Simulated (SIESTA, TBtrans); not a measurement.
# 21 atomic layers of ZnS(001), S-terminated, between Pt(100) leads (relaxed at zero bias, lead layers held): electron transport, part 2 of 3

A study of how the conductance of 21 atomic layers of ZnS(001), S-terminated, between Pt(100) leads (relaxed at zero bias, lead layers held) changes with the level of theory. The current runs along the third cell vector; the first and last atoms are layers of the leads.

SIESTA 5.4.2 and TBtrans 5.4.2; PBE, numerical atomic orbitals (DZP), PseudoDojo norm-conserving files converted to PSML; other levels are named step by step (the session's first sound run).

So far. Step 2 (Relaxation with the leads held): The path lists 6 of the run's 7 geometries; the energy of the last one is missing from the table. From the first geometry to the last the energy changes by -0.250 eV. Step 3 (The electrode): SIESTA lists orbital radii in bohr. The longest on the lead's atoms, 6.39 bohr, is 3.38 Å, so two such orbitals overlap up to 6.77 Å; the nearest atoms of layers two apart are 10.12 Å apart.

### 4. The junction at zero bias, case PBE, DZP, periodic

This step: PBE, numerical atomic orbitals (DZP), PseudoDojo norm-conserving files converted to PSML; periodic run of the junction (SIESTA 5.4.2).

System of this step: 21 atomic layers of ZnS(001), S-terminated, between Pt(100) leads as built, then relaxed. The cell holds 47 atoms: 26 Pt, 11 S and 10 Zn. Cell: a = 3.970 Å, b = 3.970 Å, c = 53.337 Å, α = 90.0°, β = 90.0°, γ = 90.0°. Regions: left electrode layer, 8 atoms (8 Pt); scattering region, 31 atoms (10 Pt, 11 S and 10 Zn); right electrode layer, 8 atoms (8 Pt). The structure's axis is c.

The junction runs as a periodic cell, and its Hamiltonian is saved for the transmission.

DEV.fdf reads:

```
SystemLabel DEV
NumberOfAtoms 47
NumberOfSpecies 3
%block ChemicalSpeciesLabel
  1 78 Pt
  2 16 S
  3 30 Zn
%endblock ChemicalSpeciesLabel
LatticeConstant 1.0 Ang
%block LatticeVectors
  3.970000 0.000000 0.000000
  0.000000 3.970000 0.000000
  0.000000 0.000000 53.336651
%endblock LatticeVectors
AtomicCoordinatesFormat Ang
%block AtomicCoordinatesAndAtomicSpecies
  0.000000 0.000000 0.992500 1
  1.985000 1.985000 0.992500 1
  1.985000 0.000000 2.977500 1
  0.000000 1.985000 2.977500 1
  0.000000 0.000000 4.962500 1
  1.985000 1.985000 4.962500 1
  1.985000 0.000000 6.947500 1
  0.000000 1.985000 6.947500 1
  0.000000 -0.000000 8.957845 1
  1.985000 1.985000 8.872301 1
  1.985000 -0.000000 10.832809 1
  0.000000 1.985000 11.045120 1
  0.000000 -0.000000 12.491001 2
  1.985000 0.000000 13.794962 3
  1.985000 1.985000 15.095497 2
  -0.000000 1.985000 16.409685 3
  0.000000 -0.000000 17.725499 2
  1.985000 -0.000000 19.050102 3
  1.985000 1.985000 20.374061 2
  -0.000000 1.985000 21.700218 3
  -0.000000 0.000000 23.025123 2
  1.985000 0.000000 24.350481 3
  1.985000 1.985000 25.675977 2
  0.000000 1.985000 27.001687 3
  -0.000000 -0.000000 28.327471 2
  1.985000 0.000000 29.652051 3
  1.985000 1.985000 30.977578 2
  0.000000 1.985000 32.300776 3
  -0.000000 0.000000 33.625961 2
  1.985000 -0.000000 34.941681 3
  1.985000 1.985000 36.255627 2
  0.000000 1.985000 37.555201 3
  -0.000000 0.000000 38.861781 2
  1.985000 0.000000 40.309001 1
  0.000000 1.985000 40.521000 1
  0.000000 0.000000 42.399735 1
  1.985000 1.985000 42.486738 1
  1.985000 -0.000000 44.422179 1
  0.000000 1.985000 44.412964 1
  0.000000 0.000000 46.389151 1
  1.985000 1.985000 46.389151 1
  1.985000 0.000000 48.374151 1
  0.000000 1.985000 48.374151 1
  0.000000 0.000000 50.359151 1
  1.985000 1.985000 50.359151 1
  1.985000 0.000000 52.344151 1
  0.000000 1.985000 52.344151 1
%endblock AtomicCoordinatesAndAtomicSpecies
XC.Functional GGA
XC.Authors PBE
PAO.BasisSize DZP
PAO.EnergyShift 0.01 Ry
PAO.SplitNorm 0.15
Mesh.Cutoff 300 Ry
ElectronicTemperature 300 K
Spin non-polarized
MaxSCFIterations 200
SCF.MustConverge true
SCF.DM.Tolerance 0.0001
SCF.H.Tolerance 0.001 eV
SCF.Mixer.Method Pulay
SCF.Mixer.Weight 0.05
SCF.Mixer.History 10
WriteMullikenPop 1
%block kgrid.MonkhorstPack
  6 0 0 0.0
  0 6 0 0.0
  0 0 2 0.0
%endblock kgrid.MonkhorstPack
%block TS.Elecs
  Left
  Right
%endblock TS.Elecs
%block TS.Elec.Left
  HS ELEC.TSHS
  DM-init bulk
  chemical-potential Left
  semi-inf-direction -A3
  electrode-position 1
  bulk true
  Eta 0.0001 eV
  Out-of-core true
  tbt.Out-of-core false
%endblock TS.Elec.Left
%block TS.Elec.Right
  HS ELEC.TSHS
  DM-init bulk
  chemical-potential Right
  semi-inf-direction +A3
  electrode-position end -1
  bulk true
  Eta 0.0001 eV
  Out-of-core true
  tbt.Out-of-core false
%endblock TS.Elec.Right
%block TS.ChemPots
  Left
  Right
%endblock TS.ChemPots
%block TS.ChemPot.Left
  mu V/2
  contour.eq
    begin
      C-Left
      T-Left
    end
%endblock TS.ChemPot.Left
%block TS.Contour.C-Left
  part circle
  from -150.0 eV + V/2 to -10 kT + V/2
  points 40
  method g-legendre
%endblock TS.Contour.C-Left
%block TS.Contour.T-Left
  part tail
  from prev to inf
  points 10
  method g-fermi
%endblock TS.Contour.T-Left
%block TS.ChemPot.Right
  mu -V/2
  contour.eq
    begin
      C-Right
      T-Right
    end
%endblock TS.ChemPot.Right
%block TS.Contour.C-Right
  part circle
  from -150.0 eV - V/2 to -10 kT - V/2
  points 40
  method g-legendre
%endblock TS.Contour.C-Right
%block TS.Contour.T-Right
  part tail
  from prev to inf
  points 10
  method g-fermi
%endblock TS.Contour.T-Right
TS.Elecs.Neglect.Principal true
TS.Contours.Eq.Pole 2.5 eV
%block TS.Contours.nEq
  neq
%endblock TS.Contours.nEq
%block TS.Contour.nEq.neq
  part line
  from -|V|/2 - 5 kT to |V|/2 + 5 kT
  delta 0.02 eV
  method mid-rule
%endblock TS.Contour.nEq.neq
Diag.ParallelOverK true
SaveElectrostaticPotential true
DM.UseSaveDM true
SolutionMethod diagon
TS.HS.Save true
```

Launch:

```
> OMP_NUM_THREADS=1 mpirun -n 4 siesta DEV.fdf > periodic.scf0.out
```

What it wrote:

```text
[set-up: chosen lines alone; mixer, timer, moment and ruler lines and repeats of a warning are left out throughout]
                           *  WELCOME TO SIESTA  *
reinit: Reading from file DEV.fdf
reinit: System Label: DEV
Semicore shell(s) with  8 electrons included in the valence for Pt
Semicore shell(s) with  8 electrons included in the valence for Zn
# WARNING: This information might be incomplete!
siesta: System type = bulk
initatomlists: Number of atoms, orbitals, and projectors:     47   827  1210
redata: Spin configuration                          = none
redata: Mesh Cutoff                                 =   300.0000 Ry
redata: Max. number of SCF Iter                     =      200
Total number of electrons:   734.000000
siesta: k-grid: Number of k-points = 46
Attempting to read DM from file... Failed...
InitMesh: MESH = 48 x 48 x 576 = 1327104
InitMesh: Mesh cutoff (required, used) =   300.000   322.326 Ry
[...]
iscf     Eharris(eV)        E_KS(eV)     FreeEng(eV)     dDmax    Ef(eV) dHmax(eV)
   scf:    1  -151508.948013  -152181.137389  -152181.245067  1.090090  0.430045 91.018641
   scf:    2   -55564.839722  -120898.432788  -120898.579869  1.300877  0.220561**********
   scf:    3  -156608.140334  -150741.386222  -150741.451527  1.230728  0.176916315.037018
   scf:    4  -151920.864578  -152279.554612  -152279.664022  0.566001 -0.024354 90.456095
   scf:    5  -151815.979279  -152249.357670  -152249.465553  0.192726 -0.037529 94.902778
   scf:    6  -152220.618512  -152376.583362  -152376.692755  0.319440 -0.145709 40.468465
   scf:    7  -152078.369781  -152359.226835  -152359.326434  0.377138 -0.816976 84.784105
   scf:    8  -152380.046247  -152467.830544  -152467.948560  0.229097 -1.140243 53.455623
   scf:    9  -152532.788190  -152526.814179  -152526.961566  0.214402 -1.697461 14.278093
   scf:   10  -152522.600495  -152526.459079  -152526.608731  0.067767 -1.864655 22.751485
   scf:   11  -152531.432018  -152530.085547  -152530.234390  0.055989 -2.026292 18.860843
   scf:   12  -152487.375383  -152523.961005  -152524.104711  0.092584 -2.169413 27.818565
   scf:   13  -152189.692110  -152444.512799  -152444.634984  0.177746 -1.980664 83.585106
   scf:   14  -152556.218704  -152513.927536  -152514.075297  0.069431 -1.873359 40.953142
   scf:   15  -152544.442147  -152534.825501  -152534.983254  0.088230 -1.958333 12.201765
   scf:   16  -152509.963272  -152530.968293  -152531.126167  0.095701 -2.087019 21.350192
   scf:   17  -152500.380920  -152529.999342  -152530.156417  0.096832 -2.065183 24.896195
   scf:   18  -152539.758492  -152537.674722  -152537.837295  0.044514 -2.052922  4.621772
   scf:   19  -152537.171985  -152537.847510  -152538.008846  0.018804 -1.995092  3.370861
   scf:   20  -152537.667839  -152538.024301  -152538.185477  0.015572 -1.965974  2.687751
   scf:   21  -152537.953625  -152538.082563  -152538.243407  0.009856 -1.949178  2.208847
   scf:   22  -152538.187730  -152538.150995  -152538.311770  0.007581 -1.933778  0.758426
   scf:   23  -152538.136551  -152538.157793  -152538.318401  0.003800 -1.927209  0.675682
   scf:   24  -152538.149087  -152538.161039  -152538.321447  0.006328 -1.913133  1.039232
   scf:   25  -152538.167741  -152538.180111  -152538.340215  0.006334 -1.901366  0.414391
   scf:   26  -152538.182178  -152538.181765  -152538.341876  0.001254 -1.900044  0.182080
   scf:   27  -152538.182836  -152538.182887  -152538.342899  0.001262 -1.897340  0.076492
   scf:   28  -152538.182502  -152538.183024  -152538.342996  0.000566 -1.896771  0.146858
   scf:   29  -152538.183112  -152538.183294  -152538.343248  0.000571 -1.895157  0.073109
   scf:   30  -152538.183450  -152538.183393  -152538.343337  0.000252 -1.894449  0.061354
   scf:   31  -152538.183682  -152538.183576  -152538.343492  0.000697 -1.893113  0.055580
   scf:   32  -152538.183929  -152538.183786  -152538.343663  0.001204 -1.891981  0.022953
   scf:   33  -152538.183717  -152538.183769  -152538.343646  0.000161 -1.891327  0.050332
   scf:   34  -152538.183881  -152538.183830  -152538.343696  0.000397 -1.890979  0.029708
   scf:   35  -152538.183926  -152538.183886  -152538.343731  0.000366 -1.889851  0.024520
   scf:   36  -152538.183951  -152538.183925  -152538.343760  0.000396 -1.889049  0.005997
   scf:   37  -152538.183950  -152538.183939  -152538.343768  0.000218 -1.888702  0.008322
   scf:   38  -152538.183942  -152538.183941  -152538.343770  0.000049 -1.888701  0.004025
   scf:   39  -152538.183945  -152538.183943  -152538.343770  0.000041 -1.888573  0.002665
   scf:   40  -152538.183946  -152538.183945  -152538.343771  0.000041 -1.888455  0.002148
   scf:   41  -152538.183943  -152538.183944  -152538.343772  0.000063 -1.888381  0.003103
   scf:   42  -152538.183943  -152538.183943  -152538.343772  0.000044 -1.888377  0.001370
   scf:   43  -152538.183940  -152538.183942  -152538.343772  0.000038 -1.888411  0.001740
   scf:   44  -152538.183941  -152538.183942  -152538.343772  0.000033 -1.888355  0.001279
   scf:   45  -152538.183943  -152538.183942  -152538.343772  0.000020 -1.888293  0.001089
   scf:   46  -152538.183942  -152538.183942  -152538.343772  0.000004 -1.888286  0.000547
SCF Convergence by DM+H criterion
max |DM_out - DM_in|         :     0.0000043670
max |H_out - H_in|      (eV) :     0.0005473420
SCF cycle converged after 46 iterations
[...]
siesta: E_KS(eV) =          -152538.1839
[...]
Max    0.243331    constrained
[...]
siesta: Final energy (eV):
siesta:  Band Struct. =  -24396.742283
siesta:       Kinetic =   52746.182315
siesta:       Hartree =  351865.563085
siesta:         Edftu =       0.000000
siesta:       Eso     =       0.000000
siesta:    Ext. field =       0.000000
siesta:         Exch. =  -22456.327512
siesta:         Corr. =   -1423.984745
siesta:     Bulk bias =       0.000000
siesta:   Exch.-corr. =  -23880.312257
siesta:  Ion-electron = -761011.565252
siesta:       Ion-ion =  227741.948167
siesta:       Ekinion =       0.000000
siesta: D3 dispersion =       0.000000
siesta:         Total = -152538.183942
siesta:         Fermi =      -1.888286
[...]
WARNING: BASIS_ENTHALPY and BASIS_HARRIS_ENTHALPY files are deprecated. They will be removed in future releases.
[...]
Job completed
Job completed
```

Wall time 39 min (4 MPI ranks of Intel Xeon Platinum 8259CL at 2.50GHz (Skylake/Cascade Lake), shared host); peak memory 1.7 GiB.

Numbers from this step:

```
free energy  : -152538.3438 eV
Fermi energy : -1.888 eV
orbitals     : 827
lead step    : -0.008335 eV
```

This run is periodic; the leads' self-energies come in only at the next step. Counted from each run's Fermi level, the end layer's on-site energies lie 0.0083 eV from those of the bulk electrode, a small step on average.

### 5. T(E) at 0 V, case PBE, DZP, periodic

This step: PBE, numerical atomic orbitals (DZP), PseudoDojo norm-conserving files converted to PSML; Hamiltonian of the periodic cell between leads' self-energies (TBtrans 5.4.2).

T(E) comes from the Green function of the saved Hamiltonian with both leads attached, energy by energy.

TBT.fdf reads:

```
TS.Voltage 0 eV
TBT.HS DEV.TSHS
%block TBT.k
  8 0 0 0.0
  0 8 0 0.0
  0 0 1 0.0
%endblock TBT.k
%block TBT.Contour.line
  from -1.02 eV to 1.02 eV
  delta 0.04 eV
  method mid-rule
%endblock TBT.Contour.line
TBT.T.Bulk true
TBT.DOS.Gf true
TBT.T.Eig 3
TBT.Elecs.Eta 0.0001 eV
%include DEV.fdf
```

Launch:

```
> OMP_NUM_THREADS=1 mpirun -n 4 tbtrans TBT.fdf > periodic.tbt0.out
```

What it wrote:

```text
[set-up: chosen lines alone; mixer, timer, moment and ruler lines and repeats of a warning are left out throughout]
                           *  WELCOME TO TBtrans  *
reinit: Reading from file TBT.fdf
reinit: System Label: DEV
tbt: Number of transport k-points = 34
tbt: Electronic temperature (reference)             =  300.0000 K
tbt: No applied bias
tbt:           >> Electrodes <<
tbt: >> Left
tbt:   Chemical shift                               =    0.000000 eV
tbt:   Electronic temperature                       =  300.000000 K
tbt:   Electrode self-energy imaginary Eta          =  0.1000E-03 eV
tbt: >> Right
tbt:   Chemical shift                               =    0.000000 eV
tbt:   Electronic temperature                       =  300.000000 K
tbt:   Electrode self-energy imaginary Eta          =  0.1000E-03 eV
ts:              >> TBtrans contour <<
 Left principal cell is perfect!
 Right principal cell is perfect!
Region (31): [A]-device
  [ 9 -- 39 ]
  [ 1 -- 8 ]
  [ 9 -- 14 ]
  [ 40 -- 47 ]
  [ 33 -- 39 ]
Region (7): [TRI] device region
tbt: [memory] sum of electrode and sparse: 13.712 MB
tbt: Estimated file size of DEV.TBT.nc: 5.519 MB
[...]
Currents (ensure entire Fermi function window):
Left -> Right, V [V] / I [A]:  0.00000     V /  0.00000     A
Left -> Right, V [V] / P [W]:  0.00000     V /  0.00000     W
```

Wall time 4.5 min (4 MPI ranks); peak memory 0.27 GiB.

This step gave:

| Item | Value |
| --- | --- |
| transmission at the Fermi level | 7.37e-5 |
| open channels of the lead | 4.058 |
| conductance | 7.72e-5 G₀ |
| conductance per area | 3.79e10 S/m² |
| thermopower | -45.25 μV/K |

One spin. The transmission by energy, zero at the Fermi level:

```csv
energy (eV),transmission
-1.000,1.5e-5
-0.960,1.5e-5
-0.880,1.4e-5
-0.840,1.4e-5
-0.800,1.4e-5
-0.720,1.4e-5
-0.680,1.4e-5
-0.640,1.4e-5
-0.560,1.4e-5
-0.520,1.5e-5
-0.440,1.7e-5
-0.400,1.8e-5
-0.360,1.9e-5
-0.280,2.3e-5
-0.240,2.6e-5
-0.200,3.0e-5
-0.120,4.1e-5
-0.080,4.9e-5
-0.040,6.0e-5
0.000,7.4e-5
0.040,8.9e-5
0.080,1.2e-4
0.120,1.7e-4
0.200,3.6e-4
0.240,5.9e-4
0.280,0.00104
0.360,0.00461
0.400,0.0109
0.440,0.0155
0.520,0.00693
0.560,0.00507
0.640,0.00392
0.680,0.00397
0.720,0.00434
0.800,0.00643
0.840,0.00866
0.880,0.0125
0.960,0.0496
1.000,0.0698
```

At the mean Fermi level; k in fractions of b1, b2. Transmission by k:

```csv
k1,k2,weight,t
-0.375,0,0.03125,7.25e-8
-0.25,0,0.03125,2.50e-7
-0.125,0,0.03125,2.53e-5
0,0,0.01562,0.004618
0.5,0,0.01562,6.47e-8
-0.375,0.125,0.03125,4.30e-11
-0.25,0.125,0.03125,8.96e-10
-0.125,0.125,0.03125,1.05e-7
0,0.125,0.03125,2.43e-5
0.125,0.125,0.03125,1.05e-7
0.25,0.125,0.03125,8.96e-10
0.375,0.125,0.03125,4.30e-11
0.5,0.125,0.03125,7.68e-11
-0.375,0.25,0.03125,2.23e-10
-0.25,0.25,0.03125,5.77e-9
-0.125,0.25,0.03125,8.16e-10
0,0.25,0.03125,2.42e-7
0.125,0.25,0.03125,8.16e-10
0.25,0.25,0.03125,5.77e-9
0.375,0.25,0.03125,2.23e-10
0.5,0.25,0.03125,8.56e-10
-0.375,0.375,0.03125,1.91e-8
-0.25,0.375,0.03125,1.97e-10
-0.125,0.375,0.03125,4.80e-11
0,0.375,0.03125,6.96e-8
0.125,0.375,0.03125,4.80e-11
0.25,0.375,0.03125,1.97e-10
0.375,0.375,0.03125,1.91e-8
0.5,0.375,0.03125,1.99e-12
-0.375,0.5,0.03125,4.97e-12
-0.25,0.5,0.03125,7.71e-10
-0.125,0.5,0.03125,8.34e-11
0,0.5,0.01562,6.21e-8
0.5,0.5,0.01562,4.38e-13
```

Mulliken DOS an atom, one spin over height of the atomic layer and energy from the Fermi level.

log10 of the mean of each cell in states/eV. Values, 12 rows by 16 columns:
```
-0.8 -1.0 -1.5 -1.7 -1.7 -1.7 -1.7 -1.7 -1.6 -1.7 -1.7 -1.8 -1.6 -1.2 -0.9 -0.7
-0.8 -1.1 -1.6 -2.0 -2.4 -2.7 -2.8 -2.8 -2.8 -2.7 -2.5 -2.2 -1.8 -1.2 -0.9 -0.8
-0.8 -1.0 -1.6 -2.1 -2.5 -2.8 -2.9 -2.9 -2.8 -2.8 -2.7 -2.3 -1.8 -1.2 -0.8 -0.8
-0.5 -0.7 -1.4 -1.9 -2.2 -2.3 -2.4 -2.4 -2.3 -2.3 -2.3 -2.1 -1.6 -0.9 -0.6 -0.6
-0.2 -0.5 -1.4 -2.0 -2.6 -2.9 -3.1 -3.2 -3.0 -3.0 -2.8 -2.2 -1.6 -0.8 -0.4 -0.3
-0.1 -0.5 -1.4 -2.0 -2.6 -3.1 -3.4 -3.6 -3.5 -3.2 -2.8 -2.2 -1.6 -0.8 -0.2 -0.1
 0.0 -0.5 -1.3 -2.0 -2.6 -3.2 -3.6 -3.9 -3.7 -3.4 -2.9 -2.2 -1.5 -0.8 -0.1  0.0
 0.0 -0.5 -1.3 -2.1 -2.7 -3.3 -3.8 -4.1 -3.9 -3.5 -3.0 -2.3 -1.5 -0.9 -0.1  0.0
-0.1 -0.6 -1.5 -2.2 -2.8 -3.4 -3.9 -4.2 -4.0 -3.6 -3.1 -2.4 -1.7 -1.0 -0.2 -0.1
-0.2 -0.6 -1.5 -2.3 -2.9 -3.5 -4.0 -4.3 -4.1 -3.7 -3.2 -2.6 -1.8 -1.0 -0.3 -0.2
-0.2 -0.6 -1.6 -2.4 -2.9 -3.5 -4.0 -4.2 -4.1 -3.7 -3.2 -2.6 -1.8 -1.1 -0.3 -0.2
-0.2 -0.7 -1.6 -2.4 -2.9 -3.5 -3.9 -4.2 -4.1 -3.7 -3.2 -2.6 -1.9 -1.1 -0.3 -0.3
```
Columns: height of the atomic layer (Å) from 8.92 to 44.4 (not evenly spaced); rows upwards: energy from the Fermi level (eV) from -1 to 1.

One spin. The open channels of the lead by energy, zero at the Fermi level:

energy (eV), open channels of the lead and a bar from the least value:
```
   -1.000       4.00 ####################
   -0.960       3.87 ###################
   -0.880       3.87 ###################
   -0.840       3.81 ##################
   -0.800       3.62 #################
   -0.720       4.18 ######################
   -0.680       3.93 ###################
   -0.640       4.18 ######################
   -0.560       4.06 ####################
   -0.520       4.06 ####################
   -0.440       4.49 ########################
   -0.400       4.75 ##########################
   -0.360       4.81 ###########################
   -0.280       4.93 ############################
   -0.240       5.18 ##############################
   -0.200       5.18 ##############################
   -0.120       5.12 #############################
   -0.080       4.99 ############################
   -0.040       4.80 ###########################
    0.000       4.06 ####################
    0.040       4.01 ####################
    0.080       3.32 ##############
    0.120       3.17 #############
    0.200       2.20 #####
    0.240       2.20 #####
    0.280       2.14 ####
    0.360       2.14 ####
    0.400       2.14 ####
    0.440       1.94 ###
    0.520       1.64 
    0.560       1.64 
    0.640       1.64 
    0.680       1.64 
    0.720       1.64 
    0.800       1.76 #
    0.840       1.76 #
    0.880       1.89 ##
    0.960       1.76 #
    1.000       1.77 #
```

One spin; device region. Table of density of states, device by energy, zero at the Fermi level; read off at these points:

```csv
energy (eV),"density of states, device (states/eV)"
-1.000,5.92
-0.960,7.31
-0.920,5.62
-0.880,5.60
-0.800,7.12
-0.720,7.38
-0.640,7.40
-0.600,6.84
-0.520,6.66
-0.440,7.72
-0.360,8.40
-0.320,9.22
-0.240,9.76
-0.200,10.8
-0.160,9.81
-0.120,9.59
-0.040,11.1
0.000,8.56
0.040,8.70
0.120,8.52
0.160,8.32
0.240,5.63
0.320,4.86
0.360,5.23
0.440,2.61
0.520,2.12
0.600,1.98
0.640,1.93
0.720,1.89
0.800,1.94
0.880,2.45
0.920,2.06
1.000,2.22
```

Eigenchannel transmission against energy, zero at the Fermi level:

| energy (eV) | channel 1 | channel 2 |
| --- | --- | --- |
| -1.000 | 1.5e-5 | 2.5e-8 |
| -0.920 | 1.4e-5 | 2.1e-8 |
| -0.800 | 1.4e-5 | 1.4e-8 |
| -0.720 | 1.4e-5 | 7.1e-9 |
| -0.600 | 1.4e-5 | 1.8e-9 |
| -0.520 | 1.5e-5 | 5.5e-10 |
| -0.440 | 1.7e-5 | 5.0e-10 |
| -0.320 | 2.1e-5 | 4.4e-10 |
| -0.240 | 2.6e-5 | 4.9e-10 |
| -0.160 | 3.5e-5 | 6.2e-10 |
| -0.040 | 6.0e-5 | 6.9e-10 |
| 0.000 | 7.4e-5 | 8.0e-10 |
| 0.040 | 8.9e-5 | 9.0e-10 |
| 0.160 | 2.4e-4 | 1.4e-9 |
| 0.240 | 5.9e-4 | 1.9e-9 |
| 0.320 | 0.00204 | 2.4e-9 |
| 0.440 | 0.0155 | 4.0e-9 |
| 0.520 | 0.00693 | 5.9e-9 |
| 0.600 | 0.00423 | 9.1e-9 |
| 0.720 | 0.00434 | 1.8e-8 |
| 0.800 | 0.00643 | 3.1e-8 |
| 0.920 | 0.0204 | 7.8e-8 |
| 1.000 | 0.0698 | 1.6e-7 |

The conductance is 7.7e-5 G0. At the Fermi level one eigenchannel carries it, with T = 7.4e-5 (means over the transverse mesh). The thermopower is negative, since T(E) rises through the Fermi level. A single transverse k-point gives 98 % of T at the Fermi level, so the value hangs on the mesh. By hand: With G0 = 2e²/h = 77.48 µS, G = 7.7e-5 × 77.48 µS = 0.00598 µS, a resistance of 167 MΩ a cell. Mott's formula S = −(π²k²T/3e) d ln T/dE has the factor 7.33 µV/K × eV at 300 K; T(−0.05 eV) = 5.69e-5 and T(+0.05 eV) = 9.71e-5 give a slope of 5.34 per eV and S ≈ -39.1 µV/K, against -45.2 from the full integral. Per area that is a resistance of 26.4 Ω µm². The largest transmission lies at normal incidence, 0.0046.

[end of part 2 of 3]

[Logs are printed without paths, hosts, clocks, repeated set-up lines and the standing remarks that a program may print on its own settings, such as how far it seeks lower states.]

[Hosts, paths, dates, database ids (printed as entryN), source tags and the programs' standing remarks are cut or masked in the printed files.]

[The hand estimate by Mott's formula is printed only where it lies within 25 % of the full integral.]
